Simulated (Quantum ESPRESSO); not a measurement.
# AlGaAs2 ([001] superlattice of 1 + 1 monolayers, cell built by hand): band edges, effective masses and transport, part 2 of 7

Aim: where do the bands of AlGaAs2 ([001] superlattice of 1 + 1 monolayers, cell built by hand) have their extrema, how heavy are electrons and holes, and what Seebeck coefficient follows?

Quantum ESPRESSO 7.5; DFT PBEsol, scalar-relativistic, plane waves, GBRV ultrasoft pseudopotentials.

So far, gap on the ground-state mesh (eV): step 2 (a first look on a coarse mesh) 1.02.

The structure was built from a prototype and need not be the compound's stable phase.

## (3) Relaxation

Gaps and masses hang on the geometry, which is therefore relaxed at this level first.

Contents of relax.in:

```
 &control
    calculation='vc-relax',
    prefix='x',
    outdir='./tmp',
    pseudo_dir='./pseudo',
    tprnfor=.true.,
    tstress=.true.,
    forc_conv_thr=2.0d-05,
    etot_conv_thr=1.0d-07,
    nstep=40,
 /
 &system
    ibrav=0,
    nat=4,
    ntyp=3,
    ecutwfc=45.0,
    ecutrho=270.0,
    occupations='fixed',
    nbnd=18,
 /
 &electrons
    conv_thr=1.0d-11,
    mixing_beta=0.7,
    electron_maxstep=100,
 /
 &ions
 /
 &cell
    press_conv_thr=0.1,
 /
ATOMIC_SPECIES
 Ga     69.7230  Ga.upf
 As     74.9216  As.upf
 Al     26.9815  Al.upf
CELL_PARAMETERS angstrom
     4.000103000    0.000000000    0.000000000
     0.000000000    4.000103000    0.000000000
     0.000000000    0.000000000    5.657000000
ATOMIC_POSITIONS crystal
 Ga     0.000000000   0.000000000   0.000000000
 As     0.000000000   0.500000000   0.250000000
 Al     0.500000000   0.500000000   0.500000000
 As     0.500000000   0.000000000   0.750000000
K_POINTS automatic
 6 6 4 0 0 0
```

Launch:

```
$ OMP_NUM_THREADS=1 mpirun -n 4 pw.x -nk 4 -in relax.in > relax.out
```

What it wrote:

```text
[banner, memory and clock lines left out]
Program PWSCF v.7.5

     Message from routine setup:
     using ibrav=0 with symmetry is DISCOURAGED, use correct ibrav instead

     G-vector sticks info

     bravais-lattice index     =            0
     lattice parameter (alat)  =       7.5591  a.u.
     unit-cell volume          =     610.8367 (a.u.)^3
     number of atoms/cell      =            4
     number of atomic types    =            3
     number of electrons       =        32.00
     number of Kohn-Sham states=           18
     kinetic-energy cutoff     =      45.0000  Ry
     charge density cutoff     =     270.0000  Ry
     scf convergence threshold =      1.0E-11
     mixing beta               =       0.7000
     number of iterations used =            8  plain     mixing
     energy convergence thresh.=      1.0E-07
     force convergence thresh. =      2.0E-05
     press convergence thresh. =      1.0E-01
     Exchange-correlation= SLA  PW   PSX  PSC
                           (   1   4  10   8   0   0   0)
     nstep                     =           40

     celldm(1)=   7.559099  celldm(2)=   0.000000  celldm(3)=   0.000000
     celldm(4)=   0.000000  celldm(5)=   0.000000  celldm(6)=   0.000000

     crystal axes: (cart. coord. in units of alat)
               a(1) = (   1.000000   0.000000   0.000000 )
               a(2) = (   0.000000   1.000000   0.000000 )
               a(3) = (   0.000000   0.000000   1.414214 )

     reciprocal axes: (cart. coord. in units 2 pi/alat)
               b(1) = (  1.000000  0.000000  0.000000 )
               b(2) = (  0.000000  1.000000  0.000000 )
               b(3) = (  0.000000  0.000000  0.707107 )

     PseudoPot. # 1 for Ga read from file:
     ./pseudo/Ga.upf
     Pseudo is Ultrasoft + core correction, Zval = 19.0
     Using radial grid of  871 points,  6 beta functions with:
                l(1) =   0
                l(2) =   0
                l(3) =   1
                l(4) =   1
                l(5) =   2
                l(6) =   2
     Q(r) pseudized with  8 coefficients,  rinner =    1.250   1.250   1.250
                                                       1.250   1.250

     PseudoPot. # 2 for As read from file:
     ./pseudo/As.upf
     Pseudo is Ultrasoft + core correction, Zval =  5.0
     Using radial grid of  875 points,  6 beta functions with:
                l(1) =   0
                l(2) =   0
                l(3) =   1
                l(4) =   1
                l(5) =   2
                l(6) =   2
     Q(r) pseudized with  8 coefficients,  rinner =    1.300   1.300   1.300
                                                       1.300   1.300

     PseudoPot. # 3 for Al read from file:
     ./pseudo/Al.upf
     Pseudo is Ultrasoft + core correction, Zval =  3.0
     Using radial grid of  893 points,  3 beta functions with:
                l(1) =   0
                l(2) =   1
                l(3) =   2
     Q(r) pseudized with  8 coefficients,  rinner =    0.900   0.900   0.900
                                                       0.900   0.900

     atomic species   valence    mass     pseudopotential
     Ga               19.00    69.72300     Ga( 1.00)
     As                5.00    74.92160     As( 1.00)
     Al                3.00    26.98150     Al( 1.00)

      8 Sym. Ops. (no inversion) found

   Cartesian axes

     site n.     atom                  positions (alat units)
         1        Ga     tau(   1) = (   0.0000000   0.0000000   0.0000000  )
         2        As     tau(   2) = (   0.0000000   0.5000000   0.3535534  )
         3        Al     tau(   3) = (   0.5000000   0.5000000   0.7071068  )
         4        As     tau(   4) = (   0.5000000   0.0000000   1.0606602  )

     number of k points=    30
                       cart. coord. in units 2pi/alat
        k(    1) = (   0.0000000   0.0000000   0.0000000), wk =   0.0138889
        k(    2) = (   0.0000000   0.0000000   0.1767767), wk =   0.0277778
        k(    3) = (   0.0000000   0.0000000  -0.3535534), wk =   0.0138889
        k(    4) = (   0.0000000   0.1666667   0.0000000), wk =   0.0555556
        k(    5) = (   0.0000000   0.1666667   0.1767767), wk =   0.1111111
        k(    6) = (   0.0000000   0.1666667  -0.3535534), wk =   0.0555556
        k(    7) = (   0.0000000   0.3333333   0.0000000), wk =   0.0555556
        k(    8) = (   0.0000000   0.3333333   0.1767767), wk =   0.1111111
        k(    9) = (   0.0000000   0.3333333  -0.3535534), wk =   0.0555556
        k(   10) = (   0.0000000  -0.5000000   0.0000000), wk =   0.0277778
        k(   11) = (   0.0000000  -0.5000000   0.1767767), wk =   0.0555556
        k(   12) = (   0.0000000  -0.5000000  -0.3535534), wk =   0.0277778
        k(   13) = (   0.1666667   0.1666667   0.0000000), wk =   0.0555556
        k(   14) = (   0.1666667   0.1666667   0.1767767), wk =   0.1111111
        k(   15) = (   0.1666667   0.1666667  -0.3535534), wk =   0.0555556
        k(   16) = (   0.1666667   0.3333333   0.0000000), wk =   0.1111111
[...]
k(   23) = (   0.3333333   0.3333333   0.1767767), wk =   0.1111111
        k(   24) = (   0.3333333   0.3333333  -0.3535534), wk =   0.0555556
        k(   25) = (   0.3333333  -0.5000000   0.0000000), wk =   0.0555556
        k(   26) = (   0.3333333  -0.5000000   0.1767767), wk =   0.1111111
        k(   27) = (   0.3333333  -0.5000000  -0.3535534), wk =   0.0555556
        k(   28) = (  -0.5000000  -0.5000000   0.0000000), wk =   0.0138889
        k(   29) = (  -0.5000000  -0.5000000   0.1767767), wk =   0.0277778
        k(   30) = (  -0.5000000  -0.5000000  -0.3535534), wk =   0.0138889

     Dense  grid:    45871 G-vectors     FFT dimensions: (  40,  40,  60)

     Smooth grid:    24905 G-vectors     FFT dimensions: (  36,  36,  45)

     Initial potential from superposition of free atoms

     starting charge      30.9972, renormalised to      32.0000
     Starting wfcs are   24 randomized atomic wfcs

     per-process dynamical memory:    70.5 Mb

     Self-consistent Calculation

     iteration #  1     ecut=    45.00 Ry     beta= 0.70
     Davidson diagonalization with overlap
     ethr =  1.00E-02,  avg # of iterations =  2.5

     total energy              =    -500.25681631 Ry
     estimated scf accuracy    <       2.58256339 Ry

     iteration #  2     ecut=    45.00 Ry     beta= 0.70
     Davidson diagonalization with overlap
     ethr =  8.07E-03,  avg # of iterations =  2.9

     total energy              =    -501.30648850 Ry
     estimated scf accuracy    <       2.48154666 Ry

     iteration #  3     ecut=    45.00 Ry     beta= 0.70
[...]
Al               0.5000000000        0.5000000000        0.5000000000
As               0.5000000000       -0.0000000000        0.7495793918

     Writing config-only to output data dir ./tmp/x.save/ :
     XML data file
     NEW-OLD atomic charge density approx. for the potential
     New effective cutoffs (rho, wfc):  269.93   45.00

     per-process dynamical memory:    90.7 Mb

     Self-consistent Calculation

     iteration #  1     ecut=    45.00 Ry     beta= 0.70
     Davidson diagonalization with overlap
     ethr =  1.00E-06,  avg # of iterations =  2.0

     Threshold (ethr) on eigenvalues was too large:
     Diagonalizing with lowered threshold

     Davidson diagonalization with overlap
     ethr =  4.84E-13,  avg # of iterations =  6.0

     total energy              =    -501.72962083 Ry
     estimated scf accuracy    <          2.5E-10 Ry

     iteration #  2     ecut=    45.00 Ry     beta= 0.70
     Davidson diagonalization with overlap
     ethr =  7.72E-13,  avg # of iterations =  2.9

     total energy              =    -501.72962083 Ry
     estimated scf accuracy    <          2.2E-10 Ry

     iteration #  3     ecut=    45.00 Ry     beta= 0.70
     Davidson diagonalization with overlap
     ethr =  6.78E-13,  avg # of iterations =  2.0

     total energy              =    -501.72962083 Ry
     estimated scf accuracy    <          4.1E-12 Ry

     iteration #  4     ecut=    45.00 Ry     beta= 0.70
     Davidson diagonalization with overlap
     ethr =  1.00E-13,  avg # of iterations =  1.1

     total energy              =    -501.72962083 Ry
     estimated scf accuracy    <          1.1E-12 Ry

     iteration #  5     ecut=    45.00 Ry     beta= 0.70
     Davidson diagonalization with overlap
     ethr =  1.00E-13,  avg # of iterations =  1.0

     total energy              =    -501.72962083 Ry
     estimated scf accuracy    <          1.3E-13 Ry

     iteration #  6     ecut=    45.00 Ry     beta= 0.70
     Davidson diagonalization with overlap
     ethr =  1.00E-13,  avg # of iterations =  1.0

     End of self-consistent calculation

          k = 0.0000 0.0000 0.0000 (  3059 PWs)   bands (ev):

[...]
k = 0.0000 0.0000 0.1769 (  3103 PWs)   bands (ev):

[...]
k = 0.0000 0.0000-0.3537 (  3174 PWs)   bands (ev):

[...]
k =-0.0000 0.1661 0.0000 (  3110 PWs)   bands (ev):

[...]
k =-0.0000 0.1661 0.1769 (  3107 PWs)   bands (ev):

[...]
k =-0.0000 0.1661-0.3537 (  3098 PWs)   bands (ev):

[...]
k =-0.0000 0.3322 0.0000 (  3126 PWs)   bands (ev):

[...]
k =-0.0000 0.3322 0.1769 (  3113 PWs)   bands (ev):

[...]
k =-0.0000 0.3322-0.3537 (  3108 PWs)   bands (ev):

[...]
k = 0.0000-0.4983 0.0000 (  3108 PWs)   bands (ev):

[...]
k = 0.0000-0.4983 0.1769 (  3108 PWs)   bands (ev):

[...]
k = 0.0000-0.4983-0.3537 (  3076 PWs)   bands (ev):

[...]
k = 0.1661 0.1661 0.0000 (  3089 PWs)   bands (ev):

[...]
k = 0.1661 0.1661 0.1769 (  3105 PWs)   bands (ev):

[...]
k = 0.1661 0.1661-0.3537 (  3102 PWs)   bands (ev):

[...]
k = 0.1661 0.3322 0.0000 (  3112 PWs)   bands (ev):

[...]
k = 0.1661 0.3322 0.1769 (  3120 PWs)   bands (ev):

[...]
k = 0.1661 0.3322-0.3537 (  3114 PWs)   bands (ev):

[...]
k = 0.1661-0.4983 0.0000 (  3128 PWs)   bands (ev):

[...]
k = 0.1661-0.4983 0.1769 (  3118 PWs)   bands (ev):

[...]
k = 0.1661-0.4983-0.3537 (  3100 PWs)   bands (ev):

[...]
k = 0.3322 0.3322 0.0000 (  3138 PWs)   bands (ev):

[...]
k = 0.3322 0.3322 0.1769 (  3120 PWs)   bands (ev):

[...]
8.0919   8.8064

          k = 0.3322 0.3322-0.3537 (  3118 PWs)   bands (ev):

[...]
8.8609   9.2477

          k = 0.3322-0.4983 0.0000 (  3136 PWs)   bands (ev):

[...]
7.7491   7.8878

          k = 0.3322-0.4983 0.1769 (  3122 PWs)   bands (ev):

[...]
7.8428   8.2135

          k = 0.3322-0.4983-0.3537 (  3112 PWs)   bands (ev):

   -88.0378 -88.0358 -88.0356  -8.6800  -8.6705  -8.6022  -8.5762  -8.5643
    -4.3670  -4.2888  -0.3764   0.5350   2.3880   2.5392   3.6321   3.6666
     9.4434   9.9225

          k =-0.4983-0.4983 0.0000 (  3176 PWs)   bands (ev):

   -88.0383 -88.0361 -88.0361  -8.6758  -8.6758  -8.5946  -8.5796  -8.5639
    -4.1679  -4.1679  -0.7370   0.2787   3.4695   3.4787   3.4787   3.4955
     7.2454   7.2454

          k =-0.4983-0.4983 0.1769 (  3136 PWs)   bands (ev):

   -88.0379 -88.0359 -88.0359  -8.6769  -8.6769  -8.5946  -8.5794  -8.5634
    -4.1455  -4.1455  -0.6324   0.4084   2.9069   3.0380   3.0954   3.0954
     8.3434   8.3434

          k =-0.4983-0.4983-0.3537 (  3128 PWs)   bands (ev):

   -88.0378 -88.0359 -88.0359  -8.6780  -8.6780  -8.5947  -8.5792  -8.5629
    -4.1227  -4.1227  -0.5108   0.5709   2.4471   2.6117   2.7954   2.7954
    10.3149  10.3149

     highest occupied, lowest unoccupied level (ev):     5.8942    6.8994

!    total energy              =    -501.72962083 Ry
     estimated scf accuracy    <          1.5E-14 Ry

     The total energy is the sum of the following terms:
     one-electron contribution =    -458.14193717 Ry
     hartree contribution      =     239.79944540 Ry
     xc contribution           =    -114.85216519 Ry
     ewald contribution        =    -168.53496387 Ry

     convergence has been achieved in   6 iterations

     Forces acting on atoms (cartesian axes, Ry/au):

     atom    1 type  1   force =     0.00000000    0.00000000    0.00000000
     atom    2 type  2   force =     0.00000000    0.00000000   -0.00004801
     atom    3 type  3   force =     0.00000000    0.00000000    0.00000000
     atom    4 type  2   force =     0.00000000    0.00000000    0.00004801

     Total force =     0.000068     Total SCF correction =     0.000000

     Computing stress (Cartesian axis) and pressure

          total   stress  (Ry/bohr**3)                   (kbar)     P=        0.00
   0.00000007  -0.00000000   0.00000000            0.01       -0.00        0.00
  -0.00000000   0.00000007   0.00000000           -0.00        0.01        0.00
   0.00000000   0.00000000  -0.00000009            0.00        0.00       -0.01

     Message from routine bfgs:
     history already reset at previous step: exiting
     Energy error            =      7.8E-09 Ry
     Gradient error          =      4.8E-05 Ry/Bohr
     Cell gradient error     =      1.3E-02 kbar

     bfgs failed after  11 scf cycles and  10 bfgs steps, convergence not achieved
     (criteria: energy <  1.0E-07 Ry, force <  2.0E-05 Ry/Bohr, cell <  1.0E-01 kbar)

     End of BFGS Geometry Optimization

     Final enthalpy           =    -501.7296208258 Ry

     File ./tmp/x.bfgs deleted, as requested
Begin final coordinates
     new unit-cell volume =    614.59706 a.u.^3 (    91.07389 Ang^3 )
     density =      4.49527 g/cm^3

CELL_PARAMETERS (angstrom)
   4.013382816   0.000000000   0.000000000
   0.000000000   4.013382816   0.000000000
   0.000000000   0.000000000   5.654219999

ATOMIC_POSITIONS (crystal)
Ga               0.0000000000        0.0000000000        0.0000000000
As              -0.0000000000        0.5000000000        0.2504206082
Al               0.5000000000        0.5000000000        0.5000000000
As               0.5000000000       -0.0000000000        0.7495793918
End final coordinates

     Writing config-only to output data dir ./tmp/x.save/ :
     XML data file

     XML data file, charge density, pseudopotentials, collected wavefunctions
```

Run time: 2.6 min. Hardware: 4 MPI ranks of Arm Neoverse N1, shared host; peak memory 0.12 GiB.

Relaxation path:

| step | energy less that of the first step (eV) | largest force (eV/Å) | volume (Å³) |
| --- | --- | --- | --- |
| 1 | 0.0000 | 0.0248 | 90.52 |
| 2 | -0.0005 | 0.0189 | 90.72 |
| 3 | -0.0008 | 0.0115 | 90.94 |
| 4 | -0.0009 | 0.0042 | 91.11 |
| 5 | -0.0009 | 0.0024 | 91.11 |
| 6 | -0.0010 | 0.0012 | 91.11 |
| 7 | -0.0010 | 0.0001 | 91.10 |
| 8 | -0.0010 | 0.0015 | 91.09 |
| 9 | -0.0010 | 0.0023 | 91.07 |
| 10 | -0.0010 | 0.0017 | 91.07 |
| 11 | -0.0010 | 0.0012 | 91.07 |

| conventional cell, symmetrised | before | after | change |
| --- | --- | --- | --- |
| a (Å) | 4.000 | 4.013 | +0.3 % |
| b (Å) | 4.000 | 4.013 | +0.3 % |
| c (Å) | 5.657 | 5.654 | -0.0 % |
| volume (Å³/atom) | 22.63 | 22.77 | +0.6 % |

Numbers from this step:

```
free energy                  : -6826.3793 eV
energy per atom              : -1706.5948 eV
volume per atom              : 22.77 Å³
pressure                     : 3.33e-4 GPa
gap on the ground-state mesh : 1.005 eV
```

The relaxation ends with a largest force of 0.0012 eV/Å.

(Continued in part 3 of 7.)

[Launcher and loader lines and one remark on files are left out of these logs.]

[Logs are printed without paths, hosts, clocks, repeated set-up lines and the standing remarks that a program may print on its own settings, such as how far it seeks lower states.]

[Hosts, paths, dates, database ids (printed as entryN), source tags and the programs' standing remarks are cut or masked in the printed files.]
